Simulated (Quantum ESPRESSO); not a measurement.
# 1T-HfSSe, 1 layer: a series in biaxial strain, part 5 of 7

Wanted: a table for 1T-HfSSe, 1 layer against biaxial strain, and what can be fitted to it.

Quantum ESPRESSO 7.5; plane-wave DFT, PBE, GBRV ultrasoft pseudopotentials.

So far. Step 3 (Relaxing the ions, -4 %): The relaxation lowers the energy by 18 meV an atom. Step 6 (Bands along a path, -4 %): Along this path the valence top lies at Γ and the conduction bottom at M.

## Step 7: Relaxation with pw.x, -3 %

File m1.relax.in:

```
&control
  prefix = 'm1.relax'
  outdir = './out'
  pseudo_dir = './pseudo'
  nstep = 40
  forc_conv_thr = 0.0003
  calculation = 'relax'
  tstress = .true.
/
&system
  ibrav = 0
  nat = 3
  ntyp = 3
  ecutwfc = 50
  ecutrho = 250
  occupations = 'smearing'
  smearing = 'fd'
  degauss = 0.002
/
&electrons
  conv_thr = 1e-09
  mixing_beta = 0.4
  electron_maxstep = 120
  mixing_mode = 'plain'
/
&ions
/
ATOMIC_SPECIES
  Se  78.9710  se_pbe_v1.uspp.F.UPF
  Hf  178.4900  hf_pbe_v1.uspp.F.UPF
  S   32.0600  s_pbe_v1.4.uspp.F.UPF
CELL_PARAMETERS angstrom
  3.60222115626000 0.00000000000000 0.00000000000000
  -1.80111057813000 3.11961503090000 0.00000000000000
  0.00000000000000 0.00000000000000 18.36212157500000
ATOMIC_POSITIONS crystal
  Se  0.666666666700 0.333333333300 0.418020281900
  Hf  0.000000000000 0.000000000000 0.506512135400
  S   0.333333333300 0.666666666700 0.582076402300
K_POINTS automatic
  12 12 1 0 0 0
```

Started as:

```console
> OMP_NUM_THREADS=1 mpirun -n 4 pw.x -nk 4 -in m1.relax.in > m1.relax.out
```

What it wrote:

```text
[banner, memory and clock lines left out]
Program PWSCF v.7.5 starts
[...]
Message from routine setup:
[...]
number of electrons       =        24.00
     number of Kohn-Sham states=           16
     kinetic-energy cutoff     =      50.0000  Ry
     charge density cutoff     =     250.0000  Ry
[...]
number of k points=    19  Fermi-Dirac smearing, width (Ry)=  0.0020
[...]
Dense  grid:    92887 G-vectors     FFT dimensions: (  36,  36, 180)
[...]
negative rho (up, down):  1.189E-01 0.000E+00
     Starting wfcs are   21 randomized atomic wfcs
[...]
negative rho (up, down):  1.151E-01 0.000E+00
[...]
estimated scf accuracy    <       1.02509021 Ry
[...]
negative rho (up, down):  1.145E-01 0.000E+00
[...]
estimated scf accuracy    <       0.18020930 Ry
[...]
negative rho (up, down):  1.150E-01 0.000E+00
[...]
estimated scf accuracy    <       0.04025236 Ry
[...]
negative rho (up, down):  1.155E-01 0.000E+00
[...]
estimated scf accuracy    <       0.01646392 Ry
[...]
negative rho (up, down):  1.162E-01 0.000E+00
[...]
estimated scf accuracy    <       0.00409099 Ry
[...]
negative rho (up, down):  1.164E-01 0.000E+00
[...]
estimated scf accuracy    <       0.00066859 Ry
[...]
negative rho (up, down):  1.166E-01 0.000E+00
[...]
estimated scf accuracy    <       0.00012190 Ry
[...]
negative rho (up, down):  1.166E-01 0.000E+00
[...]
estimated scf accuracy    <       0.00000218 Ry
[...]
negative rho (up, down):  1.167E-01 0.000E+00
[...]
estimated scf accuracy    <       0.00000022 Ry
[...]
negative rho (up, down):  1.167E-01 0.000E+00
[...]
estimated scf accuracy    <       0.00000008 Ry
[...]
negative rho (up, down):  1.167E-01 0.000E+00
[...]
estimated scf accuracy    <       0.00000004 Ry
[...]
negative rho (up, down):  1.167E-01 0.000E+00
[...]
the Fermi energy is    -0.7337 ev
!    total energy              =    -226.98279592 Ry
     estimated scf accuracy    <          4.7E-10 Ry
     smearing contrib. (-TS)   =      -0.00000003 Ry
     internal energy E=F+TS    =    -226.98279588 Ry
[...]
one-electron contribution =    -648.01916916 Ry
     hartree contribution      =     324.30327663 Ry
     xc contribution           =    -114.01493446 Ry
     ewald contribution        =     210.74803111 Ry
     convergence has been achieved in  12 iterations
     negative rho (up, down):  1.167E-01 0.000E+00
[...]
Total force =     0.033573     Total SCF correction =     0.000036
[...]
negative rho (up, down):  1.167E-01 0.000E+00
[...]
negative rho (up, down):  1.166E-01 0.000E+00
[...]
negative rho (up, down):  1.167E-01 0.000E+00
[...]
estimated scf accuracy    <       0.00011863 Ry
[...]
negative rho (up, down):  1.167E-01 0.000E+00
[...]
estimated scf accuracy    <       0.00010619 Ry
[...]
negative rho (up, down):  1.167E-01 0.000E+00
[...]
estimated scf accuracy    <       0.00000828 Ry
[...]
negative rho (up, down):  1.167E-01 0.000E+00
[...]
estimated scf accuracy    <       0.00000094 Ry
[...]
negative rho (up, down):  1.167E-01 0.000E+00
[...]
estimated scf accuracy    <       0.00000026 Ry
[...]
negative rho (up, down):  1.167E-01 0.000E+00
[...]
estimated scf accuracy    <       0.00000002 Ry
[...]
negative rho (up, down):  1.167E-01 0.000E+00
[...]
estimated scf accuracy    <          3.9E-09 Ry
[...]
negative rho (up, down):  1.167E-01 0.000E+00
[...]
the Fermi energy is    -0.7400 ev
!    total energy              =    -226.98377531 Ry
     estimated scf accuracy    <          2.6E-10 Ry
     smearing contrib. (-TS)   =      -0.00000006 Ry
     internal energy E=F+TS    =    -226.98377525 Ry
[...]
one-electron contribution =    -645.81591701 Ry
     hartree contribution      =     323.19628465 Ry
     xc contribution           =    -113.99878286 Ry
     ewald contribution        =     209.63463996 Ry
     convergence has been achieved in   8 iterations
     negative rho (up, down):  1.167E-01 0.000E+00
[...]
Total force =     0.024792     Total SCF correction =     0.000075
[...]
negative rho (up, down):  1.167E-01 0.000E+00
[...]
negative rho (up, down):  1.166E-01 0.000E+00
[...]
negative rho (up, down):  1.167E-01 0.000E+00
[...]
estimated scf accuracy    <       0.00014098 Ry
[...]
negative rho (up, down):  1.167E-01 0.000E+00
[...]
estimated scf accuracy    <       0.00011143 Ry
[...]
negative rho (up, down):  1.167E-01 0.000E+00
[...]
estimated scf accuracy    <       0.00000901 Ry
[...]
negative rho (up, down):  1.167E-01 0.000E+00
[...]
estimated scf accuracy    <       0.00000131 Ry
[...]
negative rho (up, down):  1.167E-01 0.000E+00
[...]
estimated scf accuracy    <       0.00000034 Ry
[...]
negative rho (up, down):  1.167E-01 0.000E+00
[...]
estimated scf accuracy    <       0.00000002 Ry
[...]
negative rho (up, down):  1.167E-01 0.000E+00
[...]
estimated scf accuracy    <          2.3E-09 Ry
[...]
negative rho (up, down):  1.167E-01 0.000E+00
[...]
estimated scf accuracy    <          1.6E-10 Ry
[...]
negative rho (up, down):  1.167E-01 0.000E+00
[...]
the Fermi energy is    -0.7455 ev
!    total energy              =    -226.98452051 Ry
     estimated scf accuracy    <          1.5E-11 Ry
     smearing contrib. (-TS)   =      -0.00000011 Ry
     internal energy E=F+TS    =    -226.98452039 Ry
[...]
one-electron contribution =    -643.36247587 Ry
     hartree contribution      =     321.96386040 Ry
     xc contribution           =    -113.98091746 Ry
     ewald contribution        =     208.39501253 Ry
     convergence has been achieved in   9 iterations
     negative rho (up, down):  1.167E-01 0.000E+00
[...]
Total force =     0.015184     Total SCF correction =     0.000012
[...]
negative rho (up, down):  1.167E-01 0.000E+00
[...]
negative rho (up, down):  1.166E-01 0.000E+00
[...]
negative rho (up, down):  1.167E-01 0.000E+00
[...]
estimated scf accuracy    <       0.00031890 Ry
[...]
negative rho (up, down):  1.167E-01 0.000E+00
[...]
estimated scf accuracy    <       0.00024362 Ry
[...]
negative rho (up, down):  1.167E-01 0.000E+00
[...]
estimated scf accuracy    <       0.00001860 Ry
[...]
negative rho (up, down):  1.167E-01 0.000E+00
[...]
estimated scf accuracy    <       0.00000344 Ry
[...]
negative rho (up, down):  1.167E-01 0.000E+00
[...]
estimated scf accuracy    <       0.00000083 Ry
[...]
negative rho (up, down):  1.167E-01 0.000E+00
[...]
estimated scf accuracy    <       0.00000003 Ry
[...]
negative rho (up, down):  1.167E-01 0.000E+00
[...]
estimated scf accuracy    <       0.00000003 Ry
[...]
negative rho (up, down):  1.167E-01 0.000E+00
[...]
estimated scf accuracy    <          7.8E-09 Ry
[...]
negative rho (up, down):  1.167E-01 0.000E+00
[...]
estimated scf accuracy    <          1.7E-10 Ry
[...]
negative rho (up, down):  1.167E-01 0.000E+00
[...]
the Fermi energy is    -0.7516 ev
!    total energy              =    -226.98497327 Ry
     estimated scf accuracy    <          3.9E-12 Ry
     smearing contrib. (-TS)   =      -0.00000029 Ry
     internal energy E=F+TS    =    -226.98497298 Ry
[...]
one-electron contribution =    -639.64502066 Ry
     hartree contribution      =     320.09699578 Ry
     xc contribution           =    -113.95411706 Ry
     ewald contribution        =     206.51716895 Ry
     convergence has been achieved in  10 iterations
     negative rho (up, down):  1.167E-01 0.000E+00
[...]
Total force =     0.001031     Total SCF correction =     0.000003
[...]
negative rho (up, down):  1.167E-01 0.000E+00
[...]
negative rho (up, down):  1.167E-01 0.000E+00
[...]
negative rho (up, down):  1.167E-01 0.000E+00
[...]
estimated scf accuracy    <       0.00000143 Ry
[...]
negative rho (up, down):  1.167E-01 0.000E+00
[...]
estimated scf accuracy    <       0.00000111 Ry
[...]
negative rho (up, down):  1.167E-01 0.000E+00
[...]
estimated scf accuracy    <       0.00000008 Ry
[...]
negative rho (up, down):  1.167E-01 0.000E+00
[...]
estimated scf accuracy    <       0.00000001 Ry
[...]
negative rho (up, down):  1.167E-01 0.000E+00
[...]
estimated scf accuracy    <          4.7E-09 Ry
[...]
negative rho (up, down):  1.167E-01 0.000E+00
[...]
estimated scf accuracy    <          2.0E-10 Ry
[...]
negative rho (up, down):  1.167E-01 0.000E+00
[...]
estimated scf accuracy    <          8.8E-11 Ry
[...]
negative rho (up, down):  1.167E-01 0.000E+00
[...]
the Fermi energy is    -0.7514 ev
!    total energy              =    -226.98497514 Ry
     estimated scf accuracy    <          3.6E-12 Ry
     smearing contrib. (-TS)   =      -0.00000031 Ry
     internal energy E=F+TS    =    -226.98497482 Ry
[...]
one-electron contribution =    -639.40348768 Ry
     hartree contribution      =     319.97578382 Ry
     xc contribution           =    -113.95238334 Ry
     ewald contribution        =     206.39511238 Ry
     convergence has been achieved in   8 iterations
     negative rho (up, down):  1.167E-01 0.000E+00
[...]
Total force =     0.000222     Total SCF correction =     0.000008
[...]
negative rho (up, down):  1.167E-01 0.000E+00
[...]
```

It took 2 min on 4 MPI ranks of Arm Neoverse V1, shared host; peak memory 1 GiB.

Relaxation path:

```csv
step,energy less that of the first step (eV),largest force (eV/Å)
1,0.0000,0.6357
2,-0.0133,0.4648
3,-0.0235,0.2810
4,-0.0296,0.0216
5,-0.0296,0.0046
```

The atoms that moved most (Å):

```csv
atom,dx,dy,dz,length
S3,0.000,0.000,0.050,0.050
Se1,0.000,0.000,-0.047,0.047
```

Final coordinates:

```xyz
3
Lattice="3.6022 0.0000 0.0000 -1.8011 3.1196 0.0000 0.0000 0.0000 18.3621" Properties=species:S:1:pos:R:3
Se    1.8011    1.0399    7.6282
Hf    0.0000    0.0000    9.2978
S     0.0000    2.0797   10.7385
```

The relaxation lowers the energy by 10 meV an atom.

Numbers from this step:

- free energy: -3088.2879 eV
- Fermi energy: -0.7514 eV

## Step 8: Ground state, -3 %

File m1.scf.in:

```
&control
  prefix = 'm1.scf'
  outdir = './out'
  pseudo_dir = './pseudo'
  calculation = 'scf'
  tprnfor = .true.
  tefield = .true.
  dipfield = .true.
/
&system
  ibrav = 0
  nat = 3
  ntyp = 3
  ecutwfc = 40
  ecutrho = 200
  occupations = 'smearing'
  smearing = 'fd'
  degauss = 0.002
  edir = 3
  emaxpos = 0.97
  eopreg = 0.04
  eamp = 0.0
  nbnd = 16
/
&electrons
  conv_thr = 1e-09
  mixing_beta = 0.4
  electron_maxstep = 120
  mixing_mode = 'plain'
/
ATOMIC_SPECIES
  Se  78.9710  se_pbe_v1.uspp.F.UPF
  Hf  178.4900  hf_pbe_v1.uspp.F.UPF
  S   32.0600  s_pbe_v1.4.uspp.F.UPF
CELL_PARAMETERS angstrom
  3.60222115626000 0.00000000000000 0.00000000000000
  -1.80111057813000 3.11961503090000 0.00000000000000
  0.00000000000000 0.00000000000000 18.36212157500000
ATOMIC_POSITIONS crystal
  Se  0.666666666700 0.333333333300 0.415433589300
  Hf  0.000000000000 0.000000000000 0.506356162100
  S   0.333333333300 0.666666666700 0.584819068200
K_POINTS automatic
  12 12 1 0 0 0
```

Started as:

```console
> OMP_NUM_THREADS=1 mpirun -n 4 pw.x -nk 4 -in m1.scf.in > m1.scf.out
```

What it wrote:

```text
[banner, memory and clock lines left out]
Program PWSCF v.7.5 starts
[...]
number of electrons       =        24.00
     number of Kohn-Sham states=           16
     kinetic-energy cutoff     =      40.0000  Ry
     charge density cutoff     =     200.0000  Ry
[...]
number of k points=    74  Fermi-Dirac smearing, width (Ry)=  0.0020
[...]
Dense  grid:    66673 G-vectors     FFT dimensions: (  32,  32, 160)
[...]
negative rho (up, down):  1.144E-01 0.000E+00
[...]
Starting wfcs are   21 randomized atomic wfcs
[...]
negative rho (up, down):  1.105E-01 0.000E+00
[...]
estimated scf accuracy    <       1.04925653 Ry
[...]
negative rho (up, down):  1.100E-01 0.000E+00
[...]
estimated scf accuracy    <       0.31810964 Ry
[...]
negative rho (up, down):  1.099E-01 0.000E+00
[...]
estimated scf accuracy    <       0.77356290 Ry
[...]
negative rho (up, down):  1.103E-01 0.000E+00
[...]
estimated scf accuracy    <       0.04465481 Ry
[...]
negative rho (up, down):  1.111E-01 0.000E+00
[...]
estimated scf accuracy    <       0.00497959 Ry
[...]
negative rho (up, down):  1.115E-01 0.000E+00
[...]
estimated scf accuracy    <       0.00079528 Ry
[...]
negative rho (up, down):  1.116E-01 0.000E+00
[...]
estimated scf accuracy    <       0.00016981 Ry
[...]
negative rho (up, down):  1.116E-01 0.000E+00
[...]
estimated scf accuracy    <       0.00001860 Ry
[...]
negative rho (up, down):  1.116E-01 0.000E+00
[...]
estimated scf accuracy    <       0.00000463 Ry
[...]
negative rho (up, down):  1.116E-01 0.000E+00
[...]
estimated scf accuracy    <       0.00000013 Ry
[...]
negative rho (up, down):  1.116E-01 0.000E+00
[...]
estimated scf accuracy    <       0.00000011 Ry
[...]
negative rho (up, down):  1.116E-01 0.000E+00
[...]
Total length         33.3114 bohr
[...]
estimated scf accuracy    <          4.2E-09 Ry
[...]
negative rho (up, down):  1.116E-01 0.000E+00
[...]
Computed dipole along edir(3) :
        Dipole               -0.0039 Ry au,         -0.0098 Debye
        Dipole field         -0.0000 Ry au,
        Potential amp.        0.0023 Ry
        Total length         33.3114 bohr
[...]
the Fermi energy is    -0.7557 ev
!    total energy              =    -226.98427297 Ry
     estimated scf accuracy    <          6.1E-10 Ry
     smearing contrib. (-TS)   =      -0.00000031 Ry
     internal energy E=F+TS    =    -226.98427266 Ry
[...]
one-electron contribution =    -639.38694091 Ry
     hartree contribution      =     319.96305378 Ry
     xc contribution           =    -113.95549810 Ry
     ewald contribution        =     206.39511243 Ry
     electric field correction =       0.00000013 Ry
     convergence has been achieved in  13 iterations
     negative rho (up, down):  1.116E-01 0.000E+00
[...]
Total force =     0.000280     Total SCF correction =     0.000066
[...]
```

Run time: 60 s. Hardware: 4 MPI ranks; peak memory 0.65 GiB.

Numbers from this step:

| Quantity | Value |
| --- | --- |
| free energy | -3088.2784 eV |
| Fermi energy | -0.7557 eV |
| dipole along the normal | -0.002040 e·Å |
| valence top, on the run's zero | -0.9775 eV |
| conduction bottom, on the run's zero | -0.5160 eV |
| gap by band count | 0.4615 eV |

[end of part 5 of 7]

[Logs are printed without paths, hosts, clocks, repeated set-up lines and the standing remarks that a program may print on its own settings, such as how far it seeks lower states.]

[Hosts, paths, dates, database ids (printed as entryN), source tags and the programs' standing remarks are cut or masked in the printed files.]

[Maps of the electrostatic potential energy from the unnamed code leave out the sawtooth potential of an applied field or a dipole correction, so their vacuum need not be flat; planar profiles and work functions include it.]
